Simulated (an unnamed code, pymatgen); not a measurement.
# What does SrMnSiH look like in a diffractometer?

Space group P3m1 (no. 156), a = 4.2270 Å, c = 4.8327 Å.

```
site  atom    x    y       z
  1a    Sr    0    0  0.9981
  1c    Mn  2/3  1/3  0.4745
  1b    Si  1/3  2/3  0.5248
  1c     H  2/3  1/3  0.1233
```

A made-up structure: cell and coordinates come from a PBE relaxation of a made-up starting structure.

Predict the lines for X-rays of λ = 0.6887 Å, 0° to 30° (lines of intensity 0.5 or more), with no thermal factor.

| 2θ (°) | d (Å) | I | hkl |
| --- | --- | --- | --- |
| 10.795 | 3.6607 | 12.7 | 100 |
| 13.554 | 2.9181 | 100.0 | 101 |
| 16.386 | 2.4164 | 16.5 | 002 |
| 18.754 | 2.1135 | 36.1 | 110 |
| 19.663 | 2.0166 | 7.0 | 012 |
| 21.688 | 1.8304 | 2.2 | 200 |
| 23.211 | 1.7117 | 22.6 | 201 |
| 25.002 | 1.5908 | 29.2 | 112 |
| 27.011 | 1.4745 | 14.3 | 103 |
| 27.303 | 1.4590 | 2.8 | 202 |
| 28.822 | 1.3836 | 1.9 | 210 |

The strongest lines are 101 at 13.55°, 110 at 18.75° and 112 at 25.00°. These are simulated lines (pymatgen; kinematic powder X-ray diffraction, neutral independent atoms without anomalous dispersion, Lorentz-polarisation factor of an unpolarised beam without monochromator). In this Laue class inequivalent planes fall at the same angle; a line is named by one strong member, which may differ between radiations.

Wall times of the underlying runs (SrMnSiH), all on 4 threads of Intel Xeon Platinum 8581C at 2.10GHz (Emerald Rapids), shared host:

| program | run | level | atoms | k-mesh | cutoff | wall time |
| --- | --- | --- | --- | --- | --- | --- |
| pymatgen | X-ray powder pattern | – | – | – | – | 1.1 s |
| unnamed code | cell relaxation | PBE, spin-polarised | 4 | 8×8×6 | 420 eV | 24 s |

[Logs are printed without paths, hosts, clocks, repeated set-up lines and the standing remarks that a program may print on its own settings, such as how far it seeks lower states.]

[A formula made up here can match a known compound.]
